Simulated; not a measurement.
Records of electronic-structure calculations.

```json
{"subject": "The stack of 2H-MoS2 under honeycomb GeC, shifted by two thirds of the diagonal between two gates", "lattice_ang": [[3.1967, -0.0, -0.0], [-1.5984, 2.7685, -0.0], [0.0, 0.0, 43.0723]], "atoms": [["S", 0.3333, 0.6667, 0.4225], ["Mo", 1.0, 1.0, 0.4586], ["S", 0.3333, 0.6667, 0.4947], ["C", 0.3333, 0.6667, 0.5775], ["Ge", 0.0, 1.0, 0.577]], "method": "plane-wave DFT, PBE-D3(BJ), built-in PAW (and 2 further levels or steps)", "program": "unnamed code", "settings_of_one_run": "cutoff 420 eV, 90×90×1 k-mesh, Fermi-Dirac occupations, smearing width 0.02585 eV, 2 layers, gates two, alike, added electrons 0, PAW set soft 2, distance from the layer to a gate 4.5 Å", "cost": "13 runs, 74 min in all on 4 threads of Arm Neoverse V1, shared host (the runs of this entry)", "notes": "The program’s warnings: xc potential rough in thin density. Spin-orbit coupling is left out, which matters for the bands of elements this heavy.", "results": {"gap_with_uncharged_gates": "0.782 eV", "gate_voltage_at_6x1e13_holes_per_cm2": "-2.61 V", "gate_voltage_at_11x1e13_electrons_per_cm2": "+4.47 V", "total_capacitance_near_9x1e13_electrons_per_cm2": "4.49 µF/cm²"}}
```

[Logs are printed without paths, hosts, clocks, repeated set-up lines and the standing remarks that a program may print on its own settings, such as how far it seeks lower states.]

[Hosts, paths, dates, database ids (printed as entryN), source tags and the programs' standing remarks are cut or masked in the printed files.]

[Maps of the electrostatic potential energy from the program leave out the sawtooth potential of an applied field or a dipole correction, so their vacuum need not be flat; planar profiles and work functions include it.]
